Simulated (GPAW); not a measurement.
# Ti2NOS MXene monolayer: work function by functional and basis

How far do functional and basis move the work function of Ti2NOS MXene monolayer?

Method: GPAW, PAW setups; layer in a repeated cell with vacuum, relaxation of atoms and in-plane cell, in the first sound run; inputs show where later runs differ, in GPAW 26.7.0.

### Step 1. Starting point

The cell holds 5 atoms: 1 S, 2 Ti, 1 N and 1 O. Its edges and angles: a = 3.029 Å, b = 3.029 Å, c = 23.326 Å, α = 90.0°, β = 90.0°, γ = 120.0°. Vacuum lies along c.

### Step 2. Relaxation

The atoms are relaxed first, since the surface dipole, and with it the work function, follows the positions of the outer layers.

run.py

```python
import json
import numpy as np
from ase import Atoms
from ase.filters import FrechetCellFilter
from ase.optimize import BFGS
from gpaw import GPAW, PW

slab = Atoms(
    ['S', 'Ti', 'N', 'Ti', 'O'],
    positions=[
        [-0.00000, 1.74864, 9.00000],
        [1.51437, 0.87432, 10.77267],
        [0.00000, 0.00000, 11.96773],
        [-0.00000, 1.74864, 13.16279],
        [1.51437, 0.87432, 14.32565]],
    cell=[[3.02874, 0.0, 0.0], [-1.51437, 2.62297, 0.0], [0.0, 0.0, 23.3256]],
    pbc=[True, True, True])

slab.calc = GPAW(mode=PW(600), xc='PBE', kpts={'size': (12, 12, 1), 'gamma': True},
                 occupations={'name': 'fermi-dirac', 'width': 0.05}, nbands='160%',
                 convergence={'density': 1e-05}, maxiter=200,
                 symmetry={'tolerance': 1e-3}, txt='slab.txt')
result = {}
# The in-plane cell is free; stress needs a cell that repeats along all three vectors
path = []
opt = BFGS(FrechetCellFilter(slab, mask=[1, 1, 0, 0, 0, 1]), maxstep=0.2)
opt.attach(lambda: path.append((slab.get_potential_energy(), slab.positions.tolist(), slab.get_forces().tolist())))
result['relaxed'] = bool(opt.run(fmax=0.02, steps=45))
result['path'] = path
result['cell'] = slab.cell.tolist()
print('in-plane lattice', slab.cell.cellpar().round(4)[[0, 1, 5]])
energy = slab.get_potential_energy()
fermi = slab.calc.get_fermi_level()
v = slab.calc.get_electrostatic_potential().mean((0, 1)) - fermi
n = slab.calc.get_pseudo_density().mean((0, 1))
L = slab.cell[2, 2]
z = np.arange(len(v)) * L / len(v)
low, high = slab.positions[:, 2].min(), slab.positions[:, 2].max()
below, above = np.interp([low - 6.8, high + 6.8], z, v)
slopes = [np.interp(x, z, np.gradient(v, z)) for x in (low - 6.8, high + 6.8)]
eps = np.array([[slab.calc.get_eigenvalues(k, s) for k in range(len(slab.calc.get_ibz_k_points()))]
                for s in range(slab.calc.get_number_of_spins())]) - fermi
top, bottom = eps[eps < 0].max(), eps[eps > 0].min()
dipole = slab.get_dipole_moment()[2]
print(f'energy {energy:.4f} eV, Fermi level {fermi:.4f} eV, dipole {dipole:.5f} e A')
print(f'potential 6.8 A off the faces, from the Fermi level: lower {below:.4f} eV, upper {above:.4f} eV')
print(f'slope of the potential there: lower {slopes[0]:.5f}, upper {slopes[1]:.5f} eV/A')
print(f'nearest levels on the mesh: {top:.4f} and {bottom:.4f} eV')
print('magnetic moment', round(slab.get_magnetic_moment(), 3))
result.update(energy=energy, fermi=fermi, dipole=dipole, below=below, above=above, slopes=slopes, edges=[top, bottom],
              z=z.tolist(), v=v.tolist(), n=n.tolist(), positions=slab.positions.tolist(),
              forces=slab.get_forces(apply_constraint=False).tolist(), moments=slab.get_magnetic_moments().tolist())
json.dump(result, open('result.json', 'w'))
```

Started as:

```console
> OMP_NUM_THREADS=1 OPENBLAS_NUM_THREADS=1 python run.py
```

Log:

```text
Step          Energy          fmax
BFGS:    0      -39.586970        3.453755
BFGS:    1      -39.893156        1.934325
BFGS:    2      -40.055746        0.809316
BFGS:    3      -40.069646        0.542529
BFGS:    4      -40.112161        0.366127
BFGS:    5      -40.123037        0.272752
BFGS:    6      -40.133151        0.176340
BFGS:    7      -40.139835        0.138678
BFGS:    8      -40.145890        0.089837
BFGS:    9      -40.149306        0.096226
BFGS:   10      -40.152879        0.072182
BFGS:   11      -40.154623        0.033289
BFGS:   12      -40.155217        0.019782
in-plane lattice [  3.0511   3.0511 120.    ]
energy -40.1474 eV, Fermi level -0.9849 eV, dipole -0.00521 e A
potential 6.8 A off the faces, from the Fermi level: lower 5.6195 eV, upper 5.6427 eV
slope of the potential there: lower -0.00494, upper -0.00481 eV/A
nearest levels on the mesh: -0.0297 and 0.1060 eV
magnetic moment 0.0
```

The job ended after 23 min (1 thread of Arm Neoverse V1, shared host; peak memory 0.54 GiB).

This run has no spin polarisation, although Ti can carry a moment.

Numbers from this step:

```yaml
dipole_along_the_normal: -0.005210 e·Å
levels_nearest_the_fermi_level_on_the_mesh: -0.02975, 0.1060 eV from the Fermi level
```

The electrostatic potential energy of an electron (without an applied field's), less the Fermi level, planar mean oscillates, so the rows of the table below give means over windows of 0.5 Å about each position, cut where the curve ends. Its maxima inside the range that stand out by 2 % of the span (Å: eV): 9.93: -4.91, 11.49: -6.95, 12.44: -6.67, 13.82: -11.6. Its minima: 9.16: -20.5, 10.71: -18.7, 11.92: -13.4, 13.22: -19.3, 14.08: -13.0.

Table of electrostatic potential energy of an electron (without an applied field's), less the Fermi level, planar mean by z; means over each step:

z (Å), electrostatic potential energy of an electron (without an applied field's), less the Fermi level, planar mean (eV) and a bar from the least value:
```
      0.0        5.6 ##############################
      0.5        5.6 ##############################
      1.0        5.6 ##############################
      1.5        5.6 ##############################
      2.0        5.6 ##############################
      2.5        5.6 ##############################
      3.0        5.6 ##############################
      3.5        5.6 ##############################
      4.0        5.6 ##############################
      4.5        5.6 ##############################
      5.0        5.6 ##############################
      5.5        5.6 ##############################
      6.0        5.6 ##############################
      6.5        5.6 ##############################
      7.0        5.5 ##############################
      7.5        5.3 #############################
      8.0        4.0 ############################
      8.5       -1.7 ####################
      9.0      -16.2 
      9.5      -12.2 #####
     10.0       -6.1 ##############
     10.5      -14.9 ##
     11.0      -14.9 ##
     11.5       -8.0 ###########
     12.0      -11.7 ######
     12.5       -7.9 ###########
     13.0      -16.1 
     13.5      -15.7 #
     14.0      -12.1 ######
     14.5       -2.6 ###################
     15.0        4.3 ############################
     15.5        5.4 ##############################
     16.0        5.6 ##############################
     16.5        5.7 ##############################
     17.0        5.7 ##############################
     17.5        5.7 ##############################
     18.0        5.7 ##############################
     18.5        5.7 ##############################
     19.0        5.7 ##############################
     19.5        5.6 ##############################
     20.0        5.6 ##############################
     20.5        5.6 ##############################
     21.0        5.6 ##############################
     21.5        5.6 ##############################
     22.0        5.6 ##############################
     22.5        5.6 ##############################
     23.0        5.6 ##############################
```

The pseudo valence density, planar mean oscillates, so the rows of the table below give means over windows of 1 Å about each position, cut where the curve ends. Its maxima inside the range that stand out by 2 % of the span (Å: e/Å³): 9.5: 0.526, 10.7: 1.51, 11.9: 0.723, 13.3: 1.52, 14.0: 0.968. Its minima: 9.8: 0.456, 11.4: 0.595, 12.4: 0.560, 13.8: 0.932.

Table of pseudo valence density, planar mean by z; means over each step:

```csv
z (Å),"pseudo valence density, planar mean (e/Å³)"
5,8.9e-6
6,2.0e-4
7,0.00496
8,0.109
9,0.432
10,0.612
11,1.07
12,0.660
13,1.11
14,0.922
15,0.157
16,0.00396
17,1.1e-4
```

The relaxation lowered the energy of the cell by 0.572 eV (energies extrapolated to zero smearing; the optimiser's log prints free energies). The largest force left on a free atom is 0.020 eV/Å.

### Step 3. Plane waves, PBE

The work function is the vacuum plateau of the electrostatic potential less the Fermi level; a dipole layer lets the two faces have plateaus of their own.

This step: GPAW, PAW setups; slab in vacuum (GPAW 26.7.0).

The cell differs from the one that the last finished run ended in (c 23.326 → 22.982 Å).

Changes to run.py since step 2:

```diff
@@ -3,4 +3,2 @@
 from ase import Atoms
-from ase.filters import FrechetCellFilter
-from ase.optimize import BFGS
 from gpaw import GPAW, PW
@@ -10,23 +8,16 @@
     positions=[
-        [-0.00000, 1.74864, 9.00000],
-        [1.51437, 0.87432, 10.77267],
-        [0.00000, 0.00000, 11.96773],
-        [-0.00000, 1.74864, 13.16279],
-        [1.51437, 0.87432, 14.32565]],
-    cell=[[3.02874, 0.0, 0.0], [-1.51437, 2.62297, 0.0], [0.0, 0.0, 23.3256]],
-    pbc=[True, True, True])
+        [0.00000, 1.76154, 9.00000],
+        [1.52554, 0.88077, 10.59020],
+        [0.00000, 0.00000, 11.80525],
+        [0.00000, 1.76154, 13.05813],
+        [1.52554, 0.88077, 13.98159]],
+    cell=[[3.05109, -0.0, 0.0], [-1.52554, 2.64232, 0.0], [0.0, 0.0, 22.9816]],
+    pbc=[True, True, False])
 
-slab.calc = GPAW(mode=PW(600), xc='PBE', kpts={'size': (12, 12, 1), 'gamma': True},
+slab.calc = GPAW(mode=PW(500), xc='PBE', kpts={'size': (12, 12, 1), 'gamma': True},
                  occupations={'name': 'fermi-dirac', 'width': 0.05}, nbands='160%',
                  convergence={'density': 1e-05}, maxiter=200,
+                 poissonsolver={'dipolelayer': 'xy'},
                  symmetry={'tolerance': 1e-3}, txt='slab.txt')
 result = {}
-# The in-plane cell is free; stress needs a cell that repeats along all three vectors
-path = []
-opt = BFGS(FrechetCellFilter(slab, mask=[1, 1, 0, 0, 0, 1]), maxstep=0.2)
-opt.attach(lambda: path.append((slab.get_potential_energy(), slab.positions.tolist(), slab.get_forces().tolist())))
-result['relaxed'] = bool(opt.run(fmax=0.02, steps=45))
-result['path'] = path
-result['cell'] = slab.cell.tolist()
-print('in-plane lattice', slab.cell.cellpar().round(4)[[0, 1, 5]])
 energy = slab.get_potential_energy()
```

Log:

```text
energy -39.3449 eV, Fermi level -0.9143 eV, dipole -0.00374 e A
potential 6.8 A off the faces, from the Fermi level: lower 5.5959 eV, upper 5.6731 eV
slope of the potential there: lower -0.00092, upper 0.00047 eV/A
nearest levels on the mesh: -0.0302 and 0.1082 eV
magnetic moment 0.0
```

Wall time 75 s (1 thread); peak memory 0.26 GiB.

Numbers from this step:

```yaml
dipole_along_the_normal: -0.003738 e·Å
levels_nearest_the_fermi_level_on_the_mesh: -0.03023, 0.1082 eV from the Fermi level
upper_work_function: 5.673 eV
lower_work_function: 5.596 eV
```

The electrostatic potential energy of an electron (without an applied field's), less the Fermi level, planar mean oscillates, so the rows of the table below give means over windows of 1 Å about each position, cut where the curve ends. Its maxima inside the range that stand out by 2 % of the span (Å: eV): 9.8: -4.90, 11.3: -7.04, 12.3: -6.72, 13.7: -11.7. Its minima: 9.0: -20.5, 10.6: -18.7, 11.8: -13.6, 13.0: -19.2, 13.9: -13.0.

Table of electrostatic potential energy of an electron (without an applied field's), less the Fermi level, planar mean by z; means over each step:

z (Å), electrostatic potential energy of an electron (without an applied field's), less the Fermi level, planar mean (eV) and a bar from the least value:
```
        0        5.6 ##############################
        1        5.6 ##############################
        2        5.6 ##############################
        3        5.6 ##############################
        4        5.6 ##############################
        5        5.6 ##############################
        6        5.6 ##############################
        7        5.5 ##############################
        8        2.3 #########################
        9      -14.1 ##
       10       -9.4 #########
       11      -12.4 #####
       12       -9.8 ########
       13      -15.6 
       14       -8.7 ##########
       15        4.5 ############################
       16        5.6 ##############################
       17        5.7 ##############################
       18        5.7 ##############################
       19        5.7 ##############################
       20        5.7 ##############################
       21        5.7 ##############################
       22        5.7 ##############################
```

The pseudo valence density, planar mean oscillates, so the rows of the table below give means over windows of 0.5 Å about each position, cut where the curve ends. Its maxima inside the range that stand out by 2 % of the span (Å: e/Å³): 9.38: 0.524, 10.53: 1.49, 11.87: 0.717, 13.02: 1.53. Its minima: 9.77: 0.450, 11.30: 0.587, 12.26: 0.570.

Pseudo valence density, planar mean against z; means over each step:

z (Å), pseudo valence density, planar mean (e/Å³) and a bar:
```
      5.5       0.00 
      6.0       0.00 
      6.5       0.00 
      7.0       0.01 
      7.5       0.03 #
      8.0       0.14 ###
      8.5       0.37 ########
      9.0       0.45 ##########
      9.5       0.49 ###########
     10.0       0.64 ##############
     10.5       1.30 #############################
     11.0       0.92 ####################
     11.5       0.66 ###############
     12.0       0.67 ###############
     12.5       0.72 ################
     13.0       1.36 ##############################
     13.5       1.08 ########################
     14.0       0.88 ###################
     14.5       0.38 ########
     15.0       0.06 #
     15.5       0.01 
     16.0       0.00 
     16.5       0.00 
     17.0       0.00
```

Force by atom:

```csv
atom,x (eV/Å),y (eV/Å),z (eV/Å),size
S1,0.0000,0.0000,-0.0175,0.0175
Ti2,0.0000,0.0000,0.0012,0.0012
N3,0.0000,0.0000,0.0769,0.0769
Ti4,0.0000,0.0000,-0.0331,0.0331
O5,0.0000,0.0000,0.0133,0.0133
```

The potential is flat to 9.2e-4 eV/Å where it is read, so the vacuum is wide enough.

### Step 4. Self-consistent run: xc = "vdW-DF2"

The same geometry under vdW-DF2, to see how far the functional moves the levels against the vacuum (the van der Waals functionals take revPBE setups).

Changes to run.py since step 3:

```diff
@@ -16,3 +16,3 @@
 
-slab.calc = GPAW(mode=PW(500), xc='PBE', kpts={'size': (12, 12, 1), 'gamma': True},
+slab.calc = GPAW(mode=PW(500), xc='vdW-DF2', kpts={'size': (12, 12, 1), 'gamma': True},
                  occupations={'name': 'fermi-dirac', 'width': 0.05}, nbands='160%',
```

Log:

```text
energy -166.8609 eV, Fermi level -1.2603 eV, dipole -0.01174 e A
potential 6.8 A off the faces, from the Fermi level: lower 5.9809 eV, upper 6.2379 eV
slope of the potential there: lower -0.00093, upper 0.00050 eV/A
nearest levels on the mesh: -0.0270 and 0.0953 eV
magnetic moment 0.0
```

It took 6.5 min on 1 thread; peak memory 0.41 GiB.

Numbers from this step:

```
dipole along the normal                    : -0.01174 e·Å
levels nearest the Fermi level on the mesh : -0.02698, 0.09526 eV from the Fermi level
upper work function                        : 6.238 eV
lower work function                        : 5.981 eV
```

The electrostatic potential energy of an electron (without an applied field's), less the Fermi level, planar mean oscillates, so the rows of the table below give means over windows of 0.5 Å about each position, cut where the curve ends. Its maxima inside the range that stand out by 2 % of the span (Å: eV): 9.77: -4.97, 11.30: -7.07, 12.26: -6.74, 13.69: -11.5. Its minima: 9.00: -20.4, 10.63: -18.8, 11.78: -13.5, 13.02: -19.3, 13.88: -12.8.

Electrostatic potential energy of an electron (without an applied field's), less the Fermi level, planar mean against z; means over each step:

```csv
z (Å),"electrostatic potential energy of an electron (without an applied field's), less the Fermi level, planar mean (eV)"
0.0,6.06
0.5,5.99
1.0,5.98
1.5,5.98
2.0,5.98
2.5,5.98
3.0,5.98
3.5,5.98
4.0,5.98
4.5,5.98
5.0,5.98
5.5,5.98
6.0,5.97
6.5,5.95
7.0,5.85
7.5,5.39
8.0,3.26
8.5,-5.53
9.0,-18.0
9.5,-8.46
10.0,-7.95
10.5,-17.2
11.0,-12.0
11.5,-9.15
12.0,-10.3
12.5,-9.54
13.0,-17.9
13.5,-13.5
14.0,-10.4
14.5,1.09
15.0,5.37
15.5,6.07
16.0,6.20
16.5,6.23
17.0,6.23
17.5,6.24
18.0,6.24
18.5,6.24
19.0,6.24
19.5,6.24
20.0,6.24
20.5,6.24
21.0,6.24
21.5,6.24
22.0,6.24
22.5,6.23
```

The pseudo valence density, planar mean oscillates, so the rows of the table below give means over windows of 1 Å about each position, cut where the curve ends. Its maxima inside the range that stand out by 2 % of the span (Å: e/Å³): 9.4: 0.526, 10.5: 1.49, 11.9: 0.723, 13.0: 1.53. Its minima: 9.8: 0.447, 11.3: 0.585, 12.3: 0.568.

The pseudo valence density, planar mean by z; means over each step:

```csv
z (Å),"pseudo valence density, planar mean (e/Å³)"
5,2.3e-5
6,4.1e-4
7,0.00895
8,0.160
9,0.458
10,0.735
11,0.967
12,0.660
13,1.18
14,0.815
15,0.0946
16,0.00256
17,1.1e-4
```

Force by atom:

```csv
atom,x (eV/Å),y (eV/Å),z (eV/Å),size
S1,0.000,0.000,-0.550,0.550
Ti2,0.000,0.000,-0.234,0.234
N3,0.000,0.000,-0.128,0.128
Ti4,0.000,0.000,0.445,0.445
O5,0.000,0.000,0.530,0.530
```

The upper face's work function is 6.238 eV, against 5.673 eV in the first plane-wave PBE run at this geometry.

### Step 5. Self-consistent run: xc = "LDA"

The same geometry under LDA, to see how far the functional moves the levels against the vacuum.

Changes to run.py since step 4:

```diff
@@ -16,3 +16,3 @@
 
-slab.calc = GPAW(mode=PW(500), xc='vdW-DF2', kpts={'size': (12, 12, 1), 'gamma': True},
+slab.calc = GPAW(mode=PW(500), xc='LDA', kpts={'size': (12, 12, 1), 'gamma': True},
                  occupations={'name': 'fermi-dirac', 'width': 0.05}, nbands='160%',
```

Log:

```text
energy -43.6399 eV, Fermi level -1.2542 eV, dipole -0.01041 e A
potential 6.8 A off the faces, from the Fermi level: lower 5.8583 eV, upper 6.0851 eV
slope of the potential there: lower -0.00093, upper 0.00047 eV/A
nearest levels on the mesh: -0.0096 and 0.1099 eV
magnetic moment 0.0
```

It took 71 s on 1 thread; peak memory 0.26 GiB.

This step gave:

```
dipole along the normal                    : -0.01041 e·Å
levels nearest the Fermi level on the mesh : -0.009585, 0.1099 eV from the Fermi level
upper work function                        : 6.085 eV
lower work function                        : 5.858 eV
```

The upper face's work function is 6.085 eV, against 5.673 eV in the first plane-wave PBE run at this geometry.

### Step 6. Self-consistent run: xc = "RPBE"

The same geometry under RPBE, to see how far the functional moves the levels against the vacuum.

Changes to run.py since step 5:

```diff
@@ -16,3 +16,3 @@
 
-slab.calc = GPAW(mode=PW(500), xc='LDA', kpts={'size': (12, 12, 1), 'gamma': True},
+slab.calc = GPAW(mode=PW(500), xc='RPBE', kpts={'size': (12, 12, 1), 'gamma': True},
                  occupations={'name': 'fermi-dirac', 'width': 0.05}, nbands='160%',
```

Log:

```text
energy -37.2939 eV, Fermi level -0.7808 eV, dipole -0.00078 e A
potential 6.8 A off the faces, from the Fermi level: lower 5.4940 eV, upper 5.5048 eV
slope of the potential there: lower -0.00092, upper 0.00046 eV/A
nearest levels on the mesh: -0.0288 and 0.1087 eV
magnetic moment 0.0
```

Run time: 76 s. Hardware: 1 thread; peak memory 0.26 GiB.

This step gave:

```
dipole along the normal                    : -7.84e-4 e·Å
levels nearest the Fermi level on the mesh : -0.02877, 0.1087 eV from the Fermi level
upper work function                        : 5.505 eV
lower work function                        : 5.494 eV
```

The upper face's work function is 5.505 eV, against 5.673 eV in the first plane-wave PBE run at this geometry.

### Step 7. OptPBE vdW: xc = "optPBE-vdW"

The same geometry under optPBE-vdW, to see how far the functional moves the levels against the vacuum (the van der Waals functionals take revPBE setups).

Changes to run.py since step 6:

```diff
@@ -16,3 +16,3 @@
 
-slab.calc = GPAW(mode=PW(500), xc='RPBE', kpts={'size': (12, 12, 1), 'gamma': True},
+slab.calc = GPAW(mode=PW(500), xc='optPBE-vdW', kpts={'size': (12, 12, 1), 'gamma': True},
                  occupations={'name': 'fermi-dirac', 'width': 0.05}, nbands='160%',
```

Log:

```text
energy -64.1247 eV, Fermi level -1.1118 eV, dipole -0.00589 e A
potential 6.8 A off the faces, from the Fermi level: lower 5.8243 eV, upper 5.9498 eV
slope of the potential there: lower -0.00094, upper 0.00048 eV/A
nearest levels on the mesh: -0.0290 and 0.1119 eV
magnetic moment 0.0
```

Wall time 94 s (1 thread); peak memory 0.41 GiB.

This step gave:

```
dipole along the normal                    : -0.005895 e·Å
levels nearest the Fermi level on the mesh : -0.02905, 0.1119 eV from the Fermi level
upper work function                        : 5.950 eV
lower work function                        : 5.824 eV
```

The upper face's work function is 5.950 eV, against 5.673 eV in the first plane-wave PBE run at this geometry.

(Continued in part 2 of 2.)

[Logs are printed without paths, hosts, clocks, repeated set-up lines and the standing remarks that a program may print on its own settings, such as how far it seeks lower states.]

[Hosts, paths, dates, database ids (printed as entryN), source tags and the programs' standing remarks are cut or masked in the printed files.]
